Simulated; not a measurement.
**Thickness series of a TaC/MoSe2/TaC junction**

Wanted: T(E), the conductance and its decay constant for TaC/MoSe2/TaC. Both electrodes are TaC rock salt(111); the barrier is MoSe2 3R layers (two layers in the relaxed core). In the first transport cell, after relaxation, the nearest pair of electrode and barrier is Ta–Se at 2.60 Å, along the normal, at the lower face and Ta–Se at 2.61 Å, along the normal, at the upper one. All share a net of side 3.168 Å, which strains the lower electrode by +0.0 % and the barrier by -4.0 %, against typed lattice constants near PBE's. The first steps treat the bulk electrodes alone.

Program: an electronic-structure code. Level of theory: PBE+D3(BJ) DFT, plane waves, PAW files, in the first sound run; inputs show where later runs differ. Results are calculated unless marked as measured.

### Step 1. Set-up

It takes space group Fm-3m (No. 225, cubic). Conventional cell: a = 4.480 Å, b = 4.480 Å, c = 4.480 Å, α = 90.00°, β = 90.00°, γ = 90.00°. Ta has 6 C at 2.24 Å nearest. Nearest to C lie 6 Ta at 2.24 Å. Farther neighbours are not listed.

### Step 2. Layer spacing of the electrode

The electrode is held to the junction's net and relaxed along the normal; its spacing is used for the ideal lead layers.

Contents of input.yaml:

```yaml
crystal:
  lattice:
    - [3.168, 0.0, 0.0]
    - [-1.584, 2.7435684792, 0.0]
    - [0.0, 0.0, 7.7593104968]
  atoms:
    - { symbol: Ta, position: [0.0, 0.0, 0.0] }
    - { symbol: C, position: [0.3333333333, 0.6666666667, 0.1666666667] }
    - { symbol: Ta, position: [0.6666666667, 0.3333333333, 0.3333333333] }
    - { symbol: C, position: [0.0, 0.0, 0.5] }
    - { symbol: Ta, position: [0.3333333333, 0.6666666667, 0.6666666667] }
    - { symbol: C, position: [0.6666666667, 0.3333333333, 0.8333333333] }
kpoints:
  mp_grid: { grid: [12, 12, 4] }
scf:
  occupations: { method: fermi_dirac, width: 0.1 }
  max_iter: 150
hamiltonian:
  xc: pbe
  dispersion: d3bj
relax:
  f_tol: 0.01
  max_steps: 40
  cell: { fix: [a, b, angles] }
```

Launch:

```
$ dft run input.yaml --threads 4 --pin off --max-ram 10240MiB --backend cpu --events-out ev --progress --plain --runs-dir out
```

Numbers of over 12 decimals in the logs are rounded to 6 here.

The program printed:

```text
Engine: dft, aarch64-unknown-linux-gnu
Pseudopotentials: kind: paw
Pseudopotential: Ta, paw, valence charge 13, recommended cutoff 420 eV (normal), Ta.paw
Pseudopotential: C, paw, valence charge 4, recommended cutoff 420 eV (normal), C.paw
Functional definition: PBE
  parameter kappa = 0.804
  parameter beta = 0.066725
  exchange = pbe_x(kappa = kappa, mu = beta*pi^2/3)
  correlation = pbe_c(beta = beta)
Crystal: 6 atoms, lattice volume = 67.441 Å³
Basis set: ecut = 420 eV, 1333 PW (Γ), exchange–correlation on 48×48×108 points (8 copies of the dense FFT grid, shifted against one another)
Bands: 32, of which v1, the nominal top of the filled ones, is band 26 counted from 1 (25 counted from 0)
Symmetry: 36 space group operations
Space group: R-3m (ITA 166), of the structure as read, at distance tolerance 4.1e-5 Å
k-points: 69 of 576
Non-local potential: Ta, projectors of the file, l = 0: 3, l = 1: 2, l = 2: 2, l = 3: 1
Non-local potential: C, projectors of the file, l = 0: 2, l = 1: 2, l = 2: 1
PAW form: soft (Blöchl's): semilocal exchange-correlation on the pseudo side does not see the compensation charge
PAW one-centre angular grid: Ta, 590 points (default); XC on 64 Gauss nodes
PAW one-centre angular grid: C, 110 points (default); XC on 64 Gauss nodes
Initial density: superposition of atomic densities (neutral atoms: chi_scale 0, normalization atom), corrected by the library's trained network
Initial wavefunctions: pseudopotential atomic-orbital guess
Functional: x = pbe(κ = 0.804, μ = 0.219515), c = pbe(β = 0.066725)
SCF iter   1: F=—  HF=-30555.905164 eV  |F-HF|=—  |Δ(HF+E_count)|=         —  Δρ=1.99e-3  dr2=2.23e-3  ethr=1.77e-3  ⟨swp⟩=5.3  Hψ=9026  notcnv=0
preconditioner: auto → Kerker (q_TF=auto, 2.604 Å⁻¹)  [metal: Δε(μ)=0.033 eV  Ē_g=8.304 eV  σ=0.100 eV  W_gap=0.08  n_scr=24 (ndim 8)  ℏωp=23.5 eV  f_vac=0.000  D(μ)=1.72/eV (n_scr^D=4)]
SCF iter   2: F=—  HF=-30555.904774 eV  |F-HF|=—  |Δ(HF+E_count)|=   3.90e-4  Δρ=1.01e-3  dr2=3.52e-4  ethr=4.37e-6  ⟨swp⟩=2.0  Hψ=4425  notcnv=0
SCF iter   3: F=—  HF=-30555.905007 eV  |F-HF|=—  |Δ(HF+E_count)|=   2.33e-4  Δρ=3.22e-4  dr2=3.18e-5  ethr=6.89e-7  ⟨swp⟩=2.0  Hψ=3083  notcnv=0
SCF iter   4: F=—  HF=-30555.905074 eV  |F-HF|=—  |Δ(HF+E_count)|=   6.74e-5  Δρ=5.53e-5  dr2=2.02e-6  ethr=6.24e-8  ⟨swp⟩=2.0  Hψ=2910  notcnv=0
iter 5 did not close the SCF: its close was put off for the readings that it lacked (scf_convergence_deferred on its scf_iter line)
SCF iter   5: F=-30555.905074 eV  HF=-30555.905074 eV  |F-HF|=2.99e-8  |Δ(HF+E_count)|=   1.32e-7  Δρ=1.55e-5  dr2=9.57e-8  ethr=3.96e-9  ⟨swp⟩=2.0  Hψ=3112  notcnv=0
SCF iter   6: F=-30555.905074 eV  HF=-30555.905074 eV  |F-HF|=3.17e-9  |Δ(HF+E_count)|=   4.93e-9  Δρ=3.73e-6  dr2=5.98e-9  ethr=1.88e-10  ⟨swp⟩=2.5  Hψ=6975  notcnv=0
SCF 1 converged in 6 iterations: F = -30555.905074 eV  dr2 = 5.98e-9
  greatest PAW one-centre occupation: 0.999 electrons in one spin orbital (limit 2), on the Ta atom at site 4 (counted from 0), in its partial waves of l = 0
relax step   1: F+E_penalty+E_count = -30555.90507447 eV  Δ(F+E_penalty+E_count) = +0.000e0 eV  max|allowed force component| = 1.319e-26 eV/Å  Δτ_max = 0.0000 Å  P = -7.660 GPa  Ω = 67.441 Å³  fix = [a, b, alpha, beta, gamma]  reactions: a -7.641, b -7.641 GPa  (6 SCF iters, dr2 threshold 1.00e-7 eV, accepted)
Crystal: 6 atoms, lattice volume = 65.488 Å³
Basis set: ecut = 420 eV, 1273 PW (Γ), exchange–correlation on 48×48×108 points (8 copies of the dense FFT grid, shifted against one another)
Initial density: handed on by an earlier stage of this run
Initial wavefunctions: those handed on with the density
iter 1 solved again at ethr=4.83e-5 eV; its pass at ethr=3.10e-3 eV (dr2=2.46e-2 eV) is discarded
SCF iter   1: F=—  HF=-30555.906602 eV  |F-HF|=—  |Δ(HF+E_count)|=         —  Δρ=5.88e-3  dr2=2.55e-2  ethr=4.83e-5  ⟨swp⟩=1.4  Hψ=12521  notcnv=0
preconditioner: auto → Kerker (q_TF=auto, 2.617 Å⁻¹)  [metal: Δε(μ)=0.011 eV  Ē_g=8.498 eV  σ=0.100 eV  W_gap=0.03  n_scr=24 (ndim 8)  ℏωp=23.8 eV  f_vac=0.000  D(μ)=1.68/eV (n_scr^D=4)]
SCF iter   2: F=—  HF=-30555.900718 eV  |F-HF|=—  |Δ(HF+E_count)|=   5.88e-3  Δρ=1.86e-3  dr2=2.13e-3  ethr=4.83e-5  ⟨swp⟩=2.0  Hψ=3077  notcnv=0
SCF iter   3: F=—  HF=-30555.900240 eV  |F-HF|=—  |Δ(HF+E_count)|=   4.78e-4  Δρ=6.33e-4  dr2=2.22e-4  ethr=4.18e-6  ⟨swp⟩=2.0  Hψ=3087  notcnv=0
SCF iter   4: F=—  HF=-30555.900206 eV  |F-HF|=—  |Δ(HF+E_count)|=   3.43e-5  Δρ=8.58e-5  dr2=3.50e-6  ethr=4.36e-7  ⟨swp⟩=3.0  Hψ=4190  notcnv=0
SCF iter   5: F=-30555.900206 eV  HF=-30555.900206 eV  |F-HF|=1.03e-8  |Δ(HF+E_count)|=   1.31e-7  Δρ=1.24e-5  dr2=6.18e-8  ethr=1.18e-9  ⟨swp⟩=4.4  Hψ=7064  notcnv=0
SCF 2 converged in 5 iterations: F = -30555.900206 eV  dr2 = 6.18e-8
relax step   2: F+E_penalty+E_count = -30555.90020612 eV  Δ(F+E_penalty+E_count) = +4.868e-3 eV  max|allowed force component| = 6.301e-27 eV/Å  Δτ_max = 0.0000 Å  P = +2.046 GPa  Ω = 65.488 Å³  energy of the carried Pulay correction = +3.663e-3 eV  fix = [a, b, alpha, beta, gamma]  (5 SCF iters, dr2 threshold 6.00e-7 eV, rejected (line search))
Crystal: 6 atoms, lattice volume = 66.564 Å³
iter 1 solved again at ethr=1.49e-5 eV; its pass at ethr=3.10e-3 eV (dr2=7.58e-3 eV) is discarded
SCF iter   1: F=—  HF=-30555.930763 eV  |F-HF|=—  |Δ(HF+E_count)|=         —  Δρ=3.33e-3  dr2=8.42e-3  ethr=1.49e-5  ⟨swp⟩=1.6  Hψ=11999  notcnv=0
preconditioner: auto → Kerker (q_TF=auto, 2.610 Å⁻¹)  [metal: Δε(μ)=0.011 eV  Ē_g=8.364 eV  σ=0.100 eV  W_gap=0.03  n_scr=24 (ndim 8)  ℏωp=23.6 eV  f_vac=0.000  D(μ)=1.68/eV (n_scr^D=4)]
SCF iter   2: F=—  HF=-30555.928830 eV  |F-HF|=—  |Δ(HF+E_count)|=   1.93e-3  Δρ=1.03e-3  dr2=6.64e-4  ethr=1.49e-5  ⟨swp⟩=2.0  Hψ=3092  notcnv=0
SCF iter   3: F=—  HF=-30555.928686 eV  |F-HF|=—  |Δ(HF+E_count)|=   1.44e-4  Δρ=3.60e-4  dr2=7.32e-5  ethr=1.30e-6  ⟨swp⟩=2.0  Hψ=3093  notcnv=0
SCF iter   4: F=—  HF=-30555.928705 eV  |F-HF|=—  |Δ(HF+E_count)|=   1.93e-5  Δρ=4.86e-5  dr2=1.12e-6  ethr=1.44e-7  ⟨swp⟩=3.0  Hψ=4192  notcnv=0
SCF iter   5: F=—  HF=-30555.928703 eV  |F-HF|=—  |Δ(HF+E_count)|=   1.89e-6  Δρ=7.19e-6  dr2=2.19e-8  ethr=2.19e-9  ⟨swp⟩=1.9  Hψ=3017  notcnv=0
SCF iter   6: F=—  HF=-30555.928703 eV  |F-HF|=—  |Δ(HF+E_count)|=   5.16e-9  Δρ=1.67e-6  dr2=8.92e-10  ethr=4.30e-11  ⟨swp⟩=2.0  Hψ=3167  notcnv=0
SCF iter   7: F=-30555.928703 eV  HF=-30555.928703 eV  |F-HF|=1.82e-11  |Δ(HF+E_count)|=  5.42e-10  Δρ=1.98e-7  dr2=2.14e-11  ethr=1.00e-12  ⟨swp⟩=4.8  Hψ=7859  notcnv=0
SCF 3 converged in 7 iterations: F = -30555.928703 eV  dr2 = 2.14e-11
relax step   3: F+E_penalty+E_count = -30555.92870329 eV  Δ(F+E_penalty+E_count) = -2.363e-2 eV  max|allowed force component| = 9.089e-28 eV/Å  Δτ_max = 0.0000 Å  P = -3.499 GPa  Ω = 66.564 Å³  energy of the carried Pulay correction = +1.630e-3 eV  fix = [a, b, alpha, beta, gamma]  reactions: a -5.114, b -5.114 GPa  (7 SCF iters, accepted)
[...]
relax step   4: F+E_penalty+E_count = -30555.92878807 eV  Δ(F+E_penalty+E_count) = -8.479e-5 eV  max|allowed force component| = 1.987e-26 eV/Å  Δτ_max = 0.0000 Å  P = -3.343 GPa  Ω = 66.533 Å³  energy of the carried Pulay correction = +1.690e-3 eV  fix = [a, b, alpha, beta, gamma]  reactions: a -5.019, b -5.019 GPa  (3 SCF iters, dr2 threshold 1.79e-7 eV, accepted)
Initial wavefunctions: pseudopotential atomic-orbital guess (no wavefunctions were taken with the density)
iter 1 solved again at ethr=3.37e-8 eV; its pass at ethr=3.10e-3 eV (dr2=1.72e-5 eV) is discarded
SCF iter   1: F=—  HF=-30555.927290 eV  |F-HF|=—  |Δ(HF+E_count)|=         —  Δρ=6.32e-5  dr2=4.43e-7  ethr=3.37e-8  ⟨swp⟩=3.4  Hψ=15273  notcnv=0
SCF iter   2: F=—  HF=-30555.927327 eV  |F-HF|=—  |Δ(HF+E_count)|=   3.72e-5  Δρ=3.39e-5  dr2=1.12e-7  ethr=8.68e-10  ⟨swp⟩=2.0  Hψ=3086  notcnv=0
SCF iter   3: F=—  HF=-30555.927327 eV  |F-HF|=—  |Δ(HF+E_count)|=   2.54e-7  Δρ=4.43e-6  dr2=4.16e-9  ethr=2.19e-10  ⟨swp⟩=2.0  Hψ=3126  notcnv=0
SCF iter   4: F=—  HF=-30555.927327 eV  |F-HF|=—  |Δ(HF+E_count)|=   2.76e-9  Δρ=8.09e-7  dr2=3.01e-10  ethr=8.15e-12  ⟨swp⟩=2.5  Hψ=3780  notcnv=0
SCF iter   5: F=-30555.927327 eV  HF=-30555.927327 eV  |F-HF|=7.28e-12  |Δ(HF+E_count)|=  1.82e-11  Δρ=1.06e-7  dr2=2.83e-12  ethr=1.00e-12  ⟨swp⟩=4.7  Hψ=7233  notcnv=0
SCF 5 converged in 5 iterations: F = -30555.927327 eV  dr2 = 2.83e-12
relax step   5: F+E_penalty+E_count = -30555.92732738 eV  Δ(F+E_penalty+E_count) = +1.461e-3 eV  max|allowed force component| = 1.599e-27 eV/Å  Δτ_max = 0.0000 Å  P = -3.371 GPa  Ω = 66.533 Å³  fix = [a, b, alpha, beta, gamma]  reactions: a -5.033, b -5.033 GPa  stress off target by 4.81e-2 GPa on what of the cell is left free  SCF on the basis re-selected at this cell (its energy is not comparable with the rows above)  (5 SCF iters)
basis re-selected at this cell: Δ(F+E_penalty+E_count) = +1.461e-3 eV, ΔP = -0.028 GPa vs the last step (what re-selecting the basis moved, of the pressure what is left beyond the Pulay correction that the steps carried, after the strain that the cell walked since its last selection, with what the two solves' SCF thresholds leave and, on support functions, any second-order correction that the steps lacked; it is no m [...]
SCF converged after 5 iterations
Free energy (F): -30555.927327 eV
Harris-Foulkes:  -30555.927327 eV  (|F-HF|=7.28e-12)
Internal energy: -30555.870574 eV  (E = F + TS)
E sigma→0 (E₀):  -30555.898951 eV
Entropy (-TS):   -0.056753 eV (-9.459 meV/atom)
Fermi energy:    19.956091 eV
--- Per-component energies (eV) ---
  E_band       = -195.974189
  E_kinetic    = 1370.997538
  E_local      = -1663.594818  (includes V_loc(G=0)·N_el)
  E_nonlocal   = 122.920201
  E_hartree    = 565.518485
  E_xc         = -804.435121
  E_vxc        = -797.408009  (∫ρ·V_xc dr)
  E_paw        = -25487.792926  (= ΣΔE_a)
  E_vpaw       = -359.926548  (= ΣTr[D̂ρ^β])
  E_aug_tail   = 0.000489  (compensation charges beyond the density's cutoff)
  E_ewald      = -4656.733734
  E_disp       = -2.750688  (pairwise vdW)
  E_smearing   = -0.056753  (= −TS)
  E_closure    = 0.000000  (closes the sum)
  Σ components = -30555.927327   (vs F -30555.927327, Δ=0.00e0)
--- Forces (eV/Å), atoms counted from 1 ---
  atom   1  Ta    -0.00000000     0.00000000     0.00000000
  atom   2  C     -0.00000000    -0.00000000     0.00000000
  atom   3  Ta     0.00000000     0.00000000    -0.00000000
  atom   4  C     -0.00000000     0.00000000     0.00000000
  atom   5  Ta    -0.00000000     0.00000000     0.00000000
  atom   6  C     -0.00000000     0.00000000     0.00000000
  max |Σ_I F_I| component: 4.91e-27 eV/Å
--- Stress (GPa, compression-positive) ---
       -5.032813      -0.000000      -0.000000
       -0.000000      -5.032813      -0.000000
       -0.000000      -0.000000      -0.048060
  P = ⅓ Tr σ = -3.3712 GPa (-33.712 kbar)
--- Relaxed structure (4 steps of the walk, 3 accepted, 1 SCFs on fresh bases) ---
  F+E_penalty+E_count = -30555.92732738 eV   max|allowed force component| = 1.599e-27 eV/Å   (the final SCF, on the basis selected at the relaxed cell)
  cell:  # Å, volume = 66.5328 Å³
    - [3.168000, 0, 0]
    - [-1.584000, 2.743568, 0]
    - [0, 0, 7.654819]
  atoms:
    - { symbol: Ta, position: [0, 0, 0] }
    - { symbol: C, position: [0.333333, 0.666667, 0.166667] }
    - { symbol: Ta, position: [0.666667, 0.333333, 0.333333] }
    - { symbol: C, position: [0, 0, 0.500000] }
    - { symbol: Ta, position: [0.333333, 0.666667, 0.666667] }
    - { symbol: C, position: [0.666667, 0.333333, 0.833333] }
```

Run time: 9 s. Hardware: 4 threads of Arm Neoverse V1, shared host; peak memory 0.47 GiB.

Step by step:

```csv
step,energy less that of the first step (eV),largest force component (eV/Å),pressure (GPa),volume (Å³)
1,0.0000,0.0000,-7.66,67.44
2,0.0049,0.0000,2.05,65.49
3,-0.0236,0.0000,-3.50,66.56
4,-0.0237,0.0000,-3.34,66.53
5*,-0.0223,0.0000,-3.37,66.53
```

Relaxation steps marked * repeat the geometry before them on a plane-wave basis chosen anew for their cell, so energy and pressure can jump there. Relaxation step 2 was tried and not accepted.

The run keeps the 36 symmetry operations that it works with, so distortions that break them were not tested.

```csv
cell as run,before,after,change
a (Å),3.168,3.168,+0.0 %
b (Å),3.168,3.168,+0.0 %
c (Å),7.759,7.655,-1.3 %
volume (Å³/atom),11.24,11.09,-1.3 %
```

Final coordinates:

```xyz
6
Lattice="3.1680 0.0000 0.0000 -1.5840 2.7436 0.0000 0.0000 0.0000 7.6548" Properties=species:S:1:pos:R:3 pbc="T T T"
Ta    0.0000    0.0000    0.0000
C     0.0000    1.8290    1.2758
Ta    1.5840    0.9145    2.5516
C     0.0000    0.0000    3.8274
Ta    0.0000    1.8290    5.1032
C     1.5840    0.9145    6.3790
```

This step gave:

* free energy: -30555.9273 eV
* Fermi energy: 19.96 eV
* pressure: -3.371 GPa

The cell shrank by 1.3 % in volume.

(Continued in part 2 of 4.)

[Logs are printed without paths, hosts, clocks, repeated set-up lines and the standing remarks that a program may print on its own settings, such as how far it seeks lower states.]

[Hosts, paths, dates, database ids (printed as entryN), source tags and the programs' standing remarks are cut or masked in the printed files.]
